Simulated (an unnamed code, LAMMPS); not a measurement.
# Glassy 63SiO2-22Al2O3-15ZnO (mol %) (89 atoms): from LDA to hybrid functionals, part 3 of 3

Aim: see how levels and forces of glassy 63SiO2-22Al2O3-15ZnO (mol %) (89 atoms) change from semilocal to hybrid functionals, and at what cost.

unnamed code; Kohn-Sham DFT, PBE, PAW (set soft_2), plane waves.

The cell: 17 Si, 12 Al, 4 Zn and 56 O. The quench rate of 20 K/ps is orders of magnitude faster than experiment. The network of bonds at the start is that of the classical potential that made the cell. The Brillouin zone is sampled at Γ only, in a cell whose shortest periodic width is 10 Å.

So far. Step 7 (Functional PBE0): Forces differ from the reference by 141 meV/Å r.m.s., 18 % of their size; the pressure by -5.2 GPa and the gap by +2.5 eV. It took 4.1 min and 18 cycles; the reference's time can't be set against it, since the two runs asked for unlike analyses. Step 8 (Functional PBEsol): Forces differ from the reference by 52 meV/Å r.m.s., 6.8 % of their size; the pressure by -3.3 GPa and the gap by -0.032 eV.

## Step 9: Functional B3LYP

B3LYP mixes in a fifth of exact exchange at all ranges, with LYP correlation.

This step: Kohn-Sham DFT, B3LYP, PAW (set soft_2), plane waves (unnamed code).

The input, input.yaml:

```yaml
crystal:
  lattice:
    - [10.35762, 0.0, 0.0]
    - [0.0, 10.35762, 0.0]
    - [0.0, 0.0, 10.35762]
  atoms:
    [... the 89 atom lines of step 3 ...]
kpoints:
  mp_grid: { grid: [1, 1, 1] }
hamiltonian:
  xc: b3lyp
scf:
  occupations: { method: fermi_dirac, width: 0.025 }
output:
  forces: true
  stress: true
  populations: true
  dos:
    method: { smearing: { sigma: 0.08 } }
    de: 0.1
    projected: { site_lists: { Al: [Al], O: [O], Si: [Si], Zn: [Zn] } }
  eigenvalues: true
```

Launch:

```console
$ dft run input.yaml --threads 4 --pin off --max-ram 8192MiB --backend cpu --events-out ev --progress --plain --runs-dir out
```

Numbers of over 12 decimals in the logs are rounded to 6 here.

The log of the run:

```text
[...]
Crystal: 89 atoms, lattice volume = 1111.168 Å³
Basis set: ecut = 420 eV, 21823 PW (Γ), exchange–correlation on 144×144×144 points (8 copies of the dense FFT grid, shifted against one another)
Bands: 333, of which v1, the nominal top of the filled ones, is band 244 counted from 1 (243 counted from 0)
Symmetry: 1 space group operations
[...]
k-points: 1
[...]
SCF iter   1: F=—  HF=-62641.494879 eV  |F-HF|=—  |Δ(HF+E_count)|=         —  Δρ=1.47e-2  dr2=1.54e0  ethr=1.77e-3  ⟨swp⟩=13.0  Hψ=1986  notcnv=0
[...]
SCF iter   4: F=—  HF=-62641.056966 eV  |F-HF|=—  |Δ(HF+E_count)|=   1.48e-3  Δρ=6.88e-4  dr2=2.94e-3  ethr=1.78e-6  ⟨swp⟩=20.0  Hψ=762  notcnv=1
SCF iter   5: F=-62641.057130 eV  HF=-62641.057246 eV  |F-HF|=1.16e-4  |Δ(HF+E_count)|=   2.80e-4  Δρ=1.50e-4  dr2=2.02e-4  ethr=6.03e-7  ⟨swp⟩=5.0  Hψ=693  notcnv=0
SCF 1 stopped early in 5 iterations: F = -62641.057130 eV  dr2 = 2.02e-4
[...]
Frozen-core exchange: fock
SCF iter   1: F=—  HF=-62677.905335 eV  |F-HF|=—  |Δ(HF+E_count)|=         —  Δρ=7.75e-3  dr2=4.60e-1  ethr=4.14e-7  ⟨swp⟩=20.0  Hψ=2013  notcnv=2
[...]
SCF iter   5: F=—  HF=-62677.855690 eV  |F-HF|=—  |Δ(HF+E_count)|=   1.64e-3  Δρ=2.31e-4  dr2=3.43e-4  ethr=2.81e-7  ⟨swp⟩=6.0  Hψ=646  notcnv=0  defer=9
SCF iter   6: F=-62677.855543 eV  HF=-62677.855563 eV  |F-HF|=1.93e-5  |Δ(HF+E_count)|=   1.27e-4  Δρ=5.83e-5  dr2=4.43e-5  ethr=6.61e-8  ⟨swp⟩=6.0  Hψ=800  notcnv=0
SCF 2 stopped early in 6 iterations: F = -62677.855543 eV  dr2 = 4.43e-5
[...]
hybrid outer 1: dexx = +1.298e-1 eV, tail = 1.77e-4 eV
Frozen-core exchange: fock
SCF iter   1: F=—  HF=-62677.853937 eV  |F-HF|=—  |Δ(HF+E_count)|=         —  Δρ=3.86e-5  dr2=1.04e-5  ethr=1.82e-7  ⟨swp⟩=20.0  Hψ=1037  notcnv=2
[...]
SCF iter   5: F=-62677.853938 eV  HF=-62677.853938 eV  |F-HF|=3.35e-9  |Δ(HF+E_count)|=   1.66e-8  Δρ=8.98e-7  dr2=1.13e-8  ethr=1.19e-11  ⟨swp⟩=6.0  Hψ=732  notcnv=0  defer=5
SCF 3 converged in 5 iterations: F = -62677.853938 eV  dr2 = 1.13e-8
[...]
Free energy (F): -62677.853938 eV
Frozen-core exchange: fock
[...]
Internal energy: -62677.853938 eV  (E = F + TS)
E sigma→0 (E₀):  -62677.853938 eV
Fermi energy:    5.291226 eV
[...]
Σ components = -62677.853938   (vs F -62677.853938, Δ=0.00e0)
--- Forces (eV/Å), atoms counted from 1 ---
  atom   1  Si     0.89109099    -0.77716113     1.39486147
  atom   2  Si     0.14438311    -0.75993629     0.89254583
  atom   3  Si     0.30435616     0.95388154     0.96511792
  atom   4  Si    -0.03978146    -0.04039992    -1.22112152
[...]
atom  89  O     -0.64662132     0.76432528    -0.78708238
  max |Σ_I F_I| component: 3.10e-4 eV/Å
--- Stress (GPa, compression-positive) ---
        5.655971      -0.671431       0.441956
       -0.671443       4.731088      -0.410306
        0.441955      -0.410292       3.502659
  P = ⅓ Tr σ = 4.6299 GPa (46.299 kbar)
--- Band table (eV) ---
[...]
--- Löwdin populations: 89 sites ---
  site symbol       q [e]
     0     Si      2.1469
     1     Si      2.1970
     2     Si      2.1856
[...]
88      O      6.7997
  spilling = 0.011008 (of n_electrons = 488.000000)
```

Run time: 3.8 min. Hardware: 4 threads of Arm Neoverse V1, shared host; peak memory 3.2 GiB.

Forces differ from the reference by 136 meV/Å r.m.s., 18 % of their size; the pressure by -3.1 GPa and the gap by +2.0 eV. It took 3.8 min and 16 cycles; the reference's time can't be set against it, since the two runs asked for unlike analyses.

## Step 10: A changed input

A doubtful change is made on purpose, to see how the program answers.

This step: Kohn-Sham DFT, PBE, PAW (set soft_2), plane waves (unnamed code).

input.yaml, the sections that differ from step 9:

```yaml
hamiltonian:
  xc: pbe
scf:
  occupations: { method: fermi_dirac, width: 0.025 }
  mixing: { algorithm: anderson, beta: 1.0, ndim: 1, preconditioner: none }
  max_iter: 50
output:
  forces: true
# crystal, kpoints: as in step 9
```

The log of the run:

```text
Engine: dft, aarch64-unknown-linux-gnu
Pseudopotentials: kind: paw
Pseudopotential: Si, paw, valence charge 4, recommended cutoff 420 eV (normal), Si.paw
Pseudopotential: Al, paw, valence charge 3, recommended cutoff 420 eV (normal), Al.paw
Pseudopotential: Zn, paw, valence charge 12, recommended cutoff 420 eV (normal), Zn.paw
Pseudopotential: O, paw, valence charge 6, recommended cutoff 420 eV (normal), O.paw
[... 5 lines on functional and potentials left out ...]
Crystal: 89 atoms, lattice volume = 1111.168 Å³
Basis set: ecut = 420 eV, 21823 PW (Γ), exchange–correlation on 144×144×144 points (8 copies of the dense FFT grid, shifted against one another)
Bands: 333, of which v1, the nominal top of the filled ones, is band 244 counted from 1 (243 counted from 0)
Symmetry: 1 space group operations
Space group: P1 (ITA 1), of the structure as read, at distance tolerance 1.0e-4 Å
k-points: 1
[... 9 lines on functional and potentials left out ...]
Initial density: superposition of atomic densities (neutral atoms: chi_scale 0, normalization atom), corrected by the library's trained network
Initial wavefunctions: pseudopotential atomic-orbital guess
Functional: x = pbe(κ = 0.804, μ = 0.219515), c = pbe(β = 0.066725)
SCF iter   1: F=—  HF=-62399.228833 eV  |F-HF|=—  |Δ(HF+E_count)|=         —  Δρ=2.45e-3  dr2=9.10e-2  ethr=1.77e-3  ⟨swp⟩=6.0  Hψ=1482  notcnv=0  defer=39
SCF iter   2: F=—  HF=-62399.309435 eV  |F-HF|=—  |Δ(HF+E_count)|=   8.06e-2  Δρ=4.54e-3  dr2=2.86e-1  ethr=1.86e-5  ⟨swp⟩=3.0  Hψ=636  notcnv=0  defer=83
SCF iter   3: F=—  HF=-62399.620258 eV  |F-HF|=—  |Δ(HF+E_count)|=   3.11e-1  Δρ=1.09e-2  dr2=1.39e0  ethr=1.86e-5  ⟨swp⟩=4.0  Hψ=698  notcnv=0  defer=83
SCF iter   4: F=—  HF=-62401.305986 eV  |F-HF|=—  |Δ(HF+E_count)|=    1.69e0  Δρ=2.66e-2  dr2=7.78e0  ethr=1.86e-5  ⟨swp⟩=5.0  Hψ=1078  notcnv=0  defer=83
SCF iter   5: F=—  HF=-62411.255653 eV  |F-HF|=—  |Δ(HF+E_count)|=    9.95e0  Δρ=6.42e-2  dr2=4.36e1  ethr=1.86e-5  ⟨swp⟩=5.0  Hψ=1128  notcnv=0  defer=84
SCF iter   6: F=—  HF=-62494.376711 eV  |F-HF|=—  |Δ(HF+E_count)|=    8.31e1  Δρ=1.82e-1  dr2=5.85e2  ethr=1.86e-5  ⟨swp⟩=9.0  Hψ=1728  notcnv=0  defer=83
SCF iter   7: F=—  HF=-65037.015433 eV  |F-HF|=—  |Δ(HF+E_count)|=    2.54e3  Δρ=8.19e-1  dr2=3.21e4  ethr=1.86e-5  ⟨swp⟩=46.0  Hψ=12041  notcnv=1  defer=88
SCF iter   8: F=—  HF=-154237.302882 eV  |F-HF|=—  |Δ(HF+E_count)|=    8.92e4  Δρ=2.28e0  dr2=2.97e5  ethr=1.86e-5  ⟨swp⟩=46.0  Hψ=18573  notcnv=124  defer=87
```

The job ended after 60 s (4 threads; peak memory 1.3 GiB).

Residual by cycle:

cycle, log10 residual and a bar from the least value:
```
        1       -1.0 
        2       -0.5 ##
        3        0.1 #####
        4        0.9 #########
        5        1.6 ############
        6        2.8 ##################
        7        4.5 ##########################
        8        5.5 ##############################
```

The run was cut off at its time limit.

After 8 cycles the residual stands at 3.0e5.

The change made on purpose: scf.mixing.algorithm = "anderson", scf.mixing.beta = 1.0, scf.mixing.ndim = 1 and scf.mixing.preconditioner = "none".

## Step 11: The ladder side by side

Differences are against the plane-wave reference (Kohn-Sham DFT, PBE, PAW (set soft_2), plane waves), whose r.m.s. force component is 0.770 eV/Å. Times are for 4 threads of Arm Neoverse V1, shared host. The reference's time includes grids, which some other runs skip.

| run | Δ force, r.m.s. (meV/Å) | share of r.m.s. force (%) | Δ pressure (GPa) | Δ gap (eV) | cycles | time | host memory (GiB) |
| --- | --- | --- | --- | --- | --- | --- | --- |
| reference | - | - | - | - | 10 | 17 s | 1.4 |
| functional HSE06 | 140 | 18.2 | -5.04 | 1.76 | 18 | 3.9 min | 3.2 |
| functional r2SCAN (500 eV) | 107 | 13.9 | -5.13 | 0.541 | 11 | 51 s | 3.0 |
| functional LDA | 143 | 18.5 | -8.03 | -0.124 | 11 | 18 s | 1.3 |
| functional PBE0 | 141 | 18.3 | -5.17 | 2.53 | 18 | 4.1 min | 3.2 |
| functional PBEsol | 52.4 | 6.80 | -3.35 | -0.0319 | 10 | 17 s | 1.4 |
| functional B3LYP | 136 | 17.7 | -3.09 | 1.97 | 16 | 3.8 min | 3.2 |

## Step 12: The reference in detail

The comparisons rest on this run, so its electronic structure is set out here.

Length of the force by element:

| element | coordination | atoms | mean length of the force (eV/Å) | spread | least | most |
| --- | --- | --- | --- | --- | --- | --- |
| Al | all | 12 | 1.00 | 0.269 | 0.473 | 1.32 |
| O | all | 56 | 1.09 | 0.517 | 0.143 | 3.06 |
| Si | all | 17 | 1.77 | 0.657 | 0.783 | 3.24 |
| Zn | all | 4 | 0.708 | 0.410 | 0.337 | 1.40 |

Löwdin charges by element (they lack the spilled electrons, 0.061 e an atom on average):

| element | coordination | atoms | mean charge (e) | spread | least | most |
| --- | --- | --- | --- | --- | --- | --- |
| Al | all | 12 | 1.36 | 0.0308 | 1.29 | 1.40 |
| O | all | 56 | -0.841 | 0.059 | -1.06 | -0.762 |
| Si | all | 17 | 1.77 | 0.0279 | 1.72 | 1.81 |
| Zn | all | 4 | 1.53 | 0.017 | 1.51 | 1.56 |

States in the cell by windows of 1 eV, zero at the Fermi level; the larger projections on atomic orbitals stand beside the total:

| from (eV) | to (eV) | total | O p | Si p | Zn d |
| --- | --- | --- | --- | --- | --- |
| -14 | -12 | 0.0 | 0.0 | 0.0 | 0.0 |
| -12 | -11 | 6.0 | 4.0 | 0.2 | 0.0 |
| -11 | -10 | 8.0 | 5.5 | 0.5 | 0.1 |
| -10 | -9 | 13.6 | 9.6 | 1.2 | 0.3 |
| -9 | -8 | 27.8 | 17.9 | 2.9 | 4.4 |
| -8 | -7 | 45.3 | 24.1 | 3.0 | 14.9 |
| -7 | -6 | 43.1 | 25.9 | 2.3 | 10.9 |
| -6 | -5 | 51.8 | 40.0 | 2.2 | 4.8 |
| -5 | -4 | 55.3 | 48.1 | 1.3 | 2.1 |
| -4 | -3 | 61.2 | 56.3 | 1.1 | 1.2 |
| -3 | -2 | 42.9 | 40.0 | 0.4 | 1.0 |
| -2 | -1 | 20.9 | 20.0 | 0.1 | 0.1 |
| -1 | 1 | 0.0 | 0.0 | 0.0 | 0.0 |
| 1 | 2 | 3.7 | 0.5 | 0.1 | 0.0 |
| 2 | 3 | 0.3 | 0.0 | 0.0 | 0.0 |
| 3 | 4 | 3.9 | 0.4 | 0.3 | 0.0 |
| 4 | 5 | 14.4 | 1.5 | 2.5 | 0.0 |

The curve was stored every 0.10 eV, coarse against its broadening of 0.08 eV, so these counts are rough.

Between -23 and -14 eV lie 112 more states.

The levels nearest the highest filled one (over half full), pooled over k-points and spins:

| level less the highest filled one (eV) | occupation |
| --- | --- |
| -0.380 | 2 |
| -0.345 | 2 |
| -0.294 | 2 |
| -0.244 | 2 |
| -0.0626 | 2 |
| 0 | 2 |
| 2.59 | 0 |
| 3.22 | 0 |
| 4.48 | 0 |
| 5.18 | 0 |
| 5.42 | 0 |
| 5.43 | 0 |

Electrostatic potential energy in the bc plane at fractional x = 0.036, with atoms of Si and Al and Zn and O within 0.2 Å of it. With pseudopotentials it is smooth inside the atoms' cores, unlike the true potential.

Ten even steps from '_' (-32 eV) to '@' (11 eV), each cell a mean:
```
@@%%%%%%%%%%@@@@@@@@@@@@%%==..++@@@@@@@@@@%%######**##@@@@
@@@@%%******%%@@@@@@@@%%%%%%%%@@@@@@@@@@%%**==--++##@@@@@@
@@%%++..__..++##%%@@@@%%####%%@@@@@@@@@@%%++..__--**%%@@@@
@@##--______::##%%%%@@%%####%%@@@@@@@@@@%%**--::==##%%@@@@
@@%%==______--##@@@@@@@@%%%%##%%@@@@@@@@@@%%##**##%%@@@@@@
@@@@##++--++##%%@@@@@@@@@@++::++@@@@@@@@@@@@%%%%@@@@@@@@@@
@@@@@@%%++**%%@@@@@@@@@@@@++::==%%@@@@@@@@@@@@@@@@@@@@@@@@
@@@@@@%%++++%%%%@@@@@@@@%%##****%%%%@@@@@@@@@@@@@@@@@@@@@@
@@@@@@%%##++++**%%@@@@%%##++++++++##%%@@@@@@@@@@@@@@@@@@@@
@@@@@@##++++++++##%%%%%%**++####++**%%@@@@@@@@@@@@@@@@@@@@
@@@@%%##++++++==**--::==**++****++**%%@@@@@@@@@@@@@@@@@@@@
%%**++##**====++==______****++++**%%@@@@@@@@@@@@@@@@@@@@@@
##::..++%%####%%**..__::##%%%%%%%%@@@@@@@@@@@@@@@@@@%%%%%%
%%++==##@@%%%%%%%%##**%%@@@@@@@@@@@@@@@@@@@@@@@@@@@@%%%%%%
%%%%@@@@@@@@@@%%%%####%%%%@@@@@@@@@@@@@@@@@@@@@@@@@@@@%%%%
@@@@@@@@@@@@@@%%%%######%%@@@@@@@@@@@@@@@@@@@@@@@@@@@@@@@@
@@@@@@@@@@@@@@%%####%%%%@@@@@@@@@@@@@@@@@@@@@@@@@@@@@@@@@@
@@@@@@@@@@@@##::__::%%@@@@@@@@%%%%%%@@@@@@@@@@@@@@@@@@@@@@
%%%%%%@@@@@@**______##@@@@@@%%##****##%%@@@@@@@@@@@@@@@@@@
====++##%%@@%%--..--%%@@@@%%##++++++++##%%@@@@@@@@@@@@%%##
____..++%%@@@@%%%%@@@@@@@@%%**==****++**%%@@@@@@@@@@%%##--
______==%%@@@@@@@@@@@@@@@@@@##++++++++##@@@@@@@@@@@@%%##::
....::**%%@@@@@@@@@@@@@@@@##==******##%%@@@@@@@@%%**##%%==
****##%%@@@@@@@@@@@@@@@@%%::__--%%@@@@@@@@@@@@@@++::==%%%%
```
Columns run along b (10.4 Å; values clipped at the 3rd and 97th percentile), rows up along c (10.4 Å). Atoms in or near the plane, at fractional coordinates: Si at (0.15, 0.84), Al at (0.51, 0.58), Zn at (0.03, 0.10), O at (0.28, 0.22), O at (0.35, 0.50).

Valence density in the bc plane at fractional x = 0.036, with atoms of Si and Al and Zn and O within 0.2 Å of it. It is the smooth field of the valence electrons, not physical close to the nuclei.

Ten steps, logarithmic in the rise over the least value, from '0' (0 e/Å³) to '9' (26 e/Å³), each cell a mean:
```
00122210000124542000001233310
00122211111112221000112222100
00111122321111100000122211000
01110123321111110000122210000
01111112211112321000011110000
00122221000024542000000000000
00124321000024542100000000000
00124421000012321000000000000
00012221000001110000000000000
00011101112110000000000000000
11111001345421001110000000000
23331002467531011110000000001
35542101356521011110000000001
24431000123210000000001100001
12210000011100000000011100000
00000000110000111100000000000
10000012221001122100000000111
10000135652100122110000000122
11000136763100111111100000122
23210124542000000011100000012
78520012221000000001100000013
89721000000001211000000011114
56421000000023432100000133322
12111100000135652100001245421
```
Columns run along b (10.4 Å), rows up along c (10.4 Å). Atoms in or near the plane, at fractional coordinates: Si at (0.15, 0.84), Al at (0.51, 0.58), Zn at (0.03, 0.10), O at (0.28, 0.22), O at (0.35, 0.50).

Mean Löwdin charges: Al +1.36, O -0.84, Si +1.77, Zn +1.53 e (they miss 1.1 % of the electrons, so they add up to more than the cell's charge).

## Step 13: Local order

Bonds and neighbours are counted at the geometry of the runs.

Density 2.93 g/cm³, 12.48 Å³ an atom.

Pair distribution functions g(r), in bins of 0.2 Å:

| r (Å) | total | O-O | O-Si | O-Al | O-Zn | Si-Si | Si-Al |
| --- | --- | --- | --- | --- | --- | --- | --- |
| 1.50 | 1.22 | 0.00 | 5.05 | 0.00 | 0.00 | 0.00 | 0.00 |
| 1.70 | 2.97 | 0.00 | 7.08 | 7.54 | 0.00 | 0.00 | 0.00 |
| 1.90 | 0.75 | 0.00 | 0.00 | 2.70 | 5.20 | 0.00 | 0.00 |
| 2.10 | 0.08 | 0.00 | 0.00 | 0.00 | 1.45 | 0.00 | 0.00 |
| 2.30 | 0.04 | 0.00 | 0.00 | 0.00 | 0.76 | 0.00 | 0.00 |
| 2.50 | 0.95 | 2.22 | 0.00 | 0.00 | 0.30 | 0.00 | 0.00 |
| 2.70 | 1.17 | 2.88 | 0.00 | 0.18 | 0.00 | 0.00 | 0.00 |
| 2.90 | 1.09 | 1.83 | 0.11 | 0.39 | 0.49 | 1.76 | 1.29 |
| 3.10 | 1.25 | 1.35 | 0.48 | 0.89 | 1.02 | 3.79 | 2.05 |
| 3.30 | 1.03 | 0.79 | 0.81 | 0.84 | 0.90 | 1.46 | 2.44 |
| 3.50 | 0.94 | 0.41 | 1.58 | 1.57 | 0.97 | 0.00 | 0.35 |
| 3.70 | 0.89 | 0.68 | 1.28 | 1.14 | 0.58 | 0.65 | 0.79 |
| 3.90 | 1.02 | 0.63 | 1.70 | 0.91 | 1.54 | 0.78 | 1.41 |
| 4.10 | 1.08 | 0.57 | 1.66 | 1.64 | 1.40 | 0.37 | 1.56 |
| 4.30 | 1.12 | 0.63 | 1.42 | 1.75 | 2.04 | 1.33 | 0.59 |
| 4.50 | 1.04 | 1.07 | 0.83 | 1.41 | 1.18 | 0.76 | 0.98 |
| 4.70 | 1.02 | 1.29 | 0.78 | 0.69 | 0.81 | 1.94 | 1.07 |
| 4.90 | 0.99 | 1.36 | 0.64 | 0.63 | 1.00 | 0.65 | 1.27 |
| 5.10 | 1.00 | 1.38 | 0.68 | 0.80 | 0.23 | 0.94 | 1.17 |

Bonds by pair of elements; cutoffs follow the first minimum of g(r), held within bounds set by covalent radii, and pairs that aren't listed don't count as bonded:

| pair A-B | cutoff (Å) | bonds | mean length (Å) | spread (Å) | shortest (Å) | B about A | A about B |
| --- | --- | --- | --- | --- | --- | --- | --- |
| O-Si | 2.08 | 68 | 1.62 | 0.041 | 1.52 | 1.21 | 4 |
| O-Al | 2.27 | 48 | 1.76 | 0.068 | 1.61 | 0.857 | 4 |
| O-Zn | 2.23 | 14 | 1.98 | 0.077 | 1.90 | 0.25 | 3.5 |

The cutoff for O-Zn falls short of the minimum of g(r), so counts run low and odd coordinations can be artefacts.

How many atoms have how many bonded neighbours:

| element | mean | 2 | 3 | 4 |
| --- | --- | --- | --- | --- |
| Al | 4 | 0 | 0 | 12 |
| O | 2.32 | 38 | 18 | 0 |
| Si | 4 | 0 | 0 | 17 |
| Zn | 3.5 | 0 | 2 | 2 |

Oxygen atoms by the number of network formers (Si, P, Ge, B, Al, As, Ga) bound to them:

| network formers bound to O | O atoms | per cent |
| --- | --- | --- |
| 0 | 0 | 0 |
| 1 | 3 | 5.4 |
| 2 | 46 | 82.1 |
| 3 | 7 | 12.5 |

Network units: each former by its oxygen neighbours and how many of them bridge to another former:

| former | O neighbours | bridging O | atoms |
| --- | --- | --- | --- |
| Si | 4 | 3 | 2 |
| Si | 4 | 4 | 15 |
| Al | 4 | 3 | 1 |
| Al | 4 | 4 | 11 |

Rings of the network by King's shortest-path rule, up to 12 atoms, one path for each pair of neighbours; H, halogens, alkali and alkaline-earth atoms are left out, and the last column divides by all other atoms, bonded or not:

| ring size (atoms) | rings | per network atom |
| --- | --- | --- |
| 4 | 3 | 0.034 |
| 6 | 9 | 0.101 |
| 8 | 19 | 0.213 |
| 10 | 22 | 0.247 |
| 12 | 21 | 0.236 |

First main peaks of g(r), for some of the pairs, lie near 2.6 Å (O-O), 1.6 Å (O-Si), 1.8 Å (O-Al), 2.0 Å (O-Zn), 3.1 Å (Si-Si) and 3.2 Å (Si-Al). Counting bonds to Si and Al alone, not to Zn, 82 % of the oxygens join two of these atoms and 5 % one; 12 % join three. The commonest Si unit has 4 oxygens, 4 of them shared with other formers (15 of 17 atoms). Rings of 10 atoms are the most common (30 % of those counted); sizes run from 4 to 12, where the search stops.

The surroundings of Si16, which bears the longest force, nearest first, numbered as they follow in the input and with coordinates relative to it.

| atom | x | y | z | distance (Å) | bonds | Löwdin charge (e) | Fx | Fy | Fz (eV/Å) |
| --- | --- | --- | --- | --- | --- | --- | --- | --- | --- |
| Si16 | 0.00 | 0.00 | 0.00 | 0.00 | 4 | 1.81 | 3.02 | -0.67 | 0.99 |
| O57 | -0.39 | -0.82 | -1.28 | 1.57 | 2 | -0.79 | -1.56 | 0.59 | -0.33 |
| O47 | 0.78 | 1.34 | -0.42 | 1.61 | 2 | -0.78 | -1.01 | 0.22 | -0.69 |
| O76 | -1.24 | 0.20 | 1.03 | 1.63 | 2 | -0.81 | -1.00 | 0.35 | -0.77 |
| O52 | 1.14 | -0.94 | 0.81 | 1.69 | 2 | -0.80 | -1.00 | 0.32 | 0.07 |
| Si6 | -1.37 | -0.02 | 2.65 | 2.99 | 4 | 1.78 | -0.11 | -0.84 | 0.47 |
| Si15 | -0.04 | -1.88 | -2.41 | 3.06 | 4 | 1.81 | 0.89 | -1.15 | 0.18 |
| Si10 | 1.98 | 2.42 | -0.32 | 3.14 | 4 | 1.79 | 1.26 | -0.82 | 1.13 |
| Si8 | 2.48 | -1.79 | 1.12 | 3.26 | 4 | 1.77 | -0.01 | 0.76 | -0.20 |

The column of bonds counts only the pairs O-Si within 2.08 Å, O-Al within 2.27 Å, O-Zn within 2.23 Å; other neighbours, such as metal atoms beside each other in a compound, aren't counted, and periodic images can show an atom twice.

## Step 14: Results

```yaml
free_energy_per_atom: -701.1149 eV/atom
pressure: 7.719 GPa
r_m_s_force_component: 0.7704 eV/Å
spacing_of_highest_filled_and_lowest_empty_level: 2.591 eV
wall_time_of_the_8_dft_runs: 15 min
```

**Reading.** In order of size, the gap is 2.47 eV (LDA), 2.56 eV (PBEsol), 2.59 eV (PBE), 3.13 eV (r2SCAN), 4.35 eV (HSE06), 4.56 eV (B3LYP) and 5.12 eV (PBE0). Among the changes of functional, dispersion, potentials or spin set against this reference, functional LDA moves the forces most, by 143 meV/Å r.m.s. (19 %). The gap changes by +1.76 eV with HSE06.

Between filled and empty levels lie 2.59 eV (at Γ alone); a semilocal functional tends to put such gaps too low. In a disordered cell it changes from sample to sample, and tail or defect levels can set it.

Caveats: The geometry was minimised with a classical potential after classical dynamics and isn't relaxed at this level: its force components are 0.77 eV/Å r.m.s. The pressure of 7.7 GPa belongs to a cell and atoms that aren't relaxed at this level.

[Logs are printed without paths, hosts, clocks, repeated set-up lines and the standing remarks that a program may print on its own settings, such as how far it seeks lower states.]

[Hosts, paths, dates, database ids (printed as entryN), source tags and the programs' standing remarks are cut or masked in the printed files.]
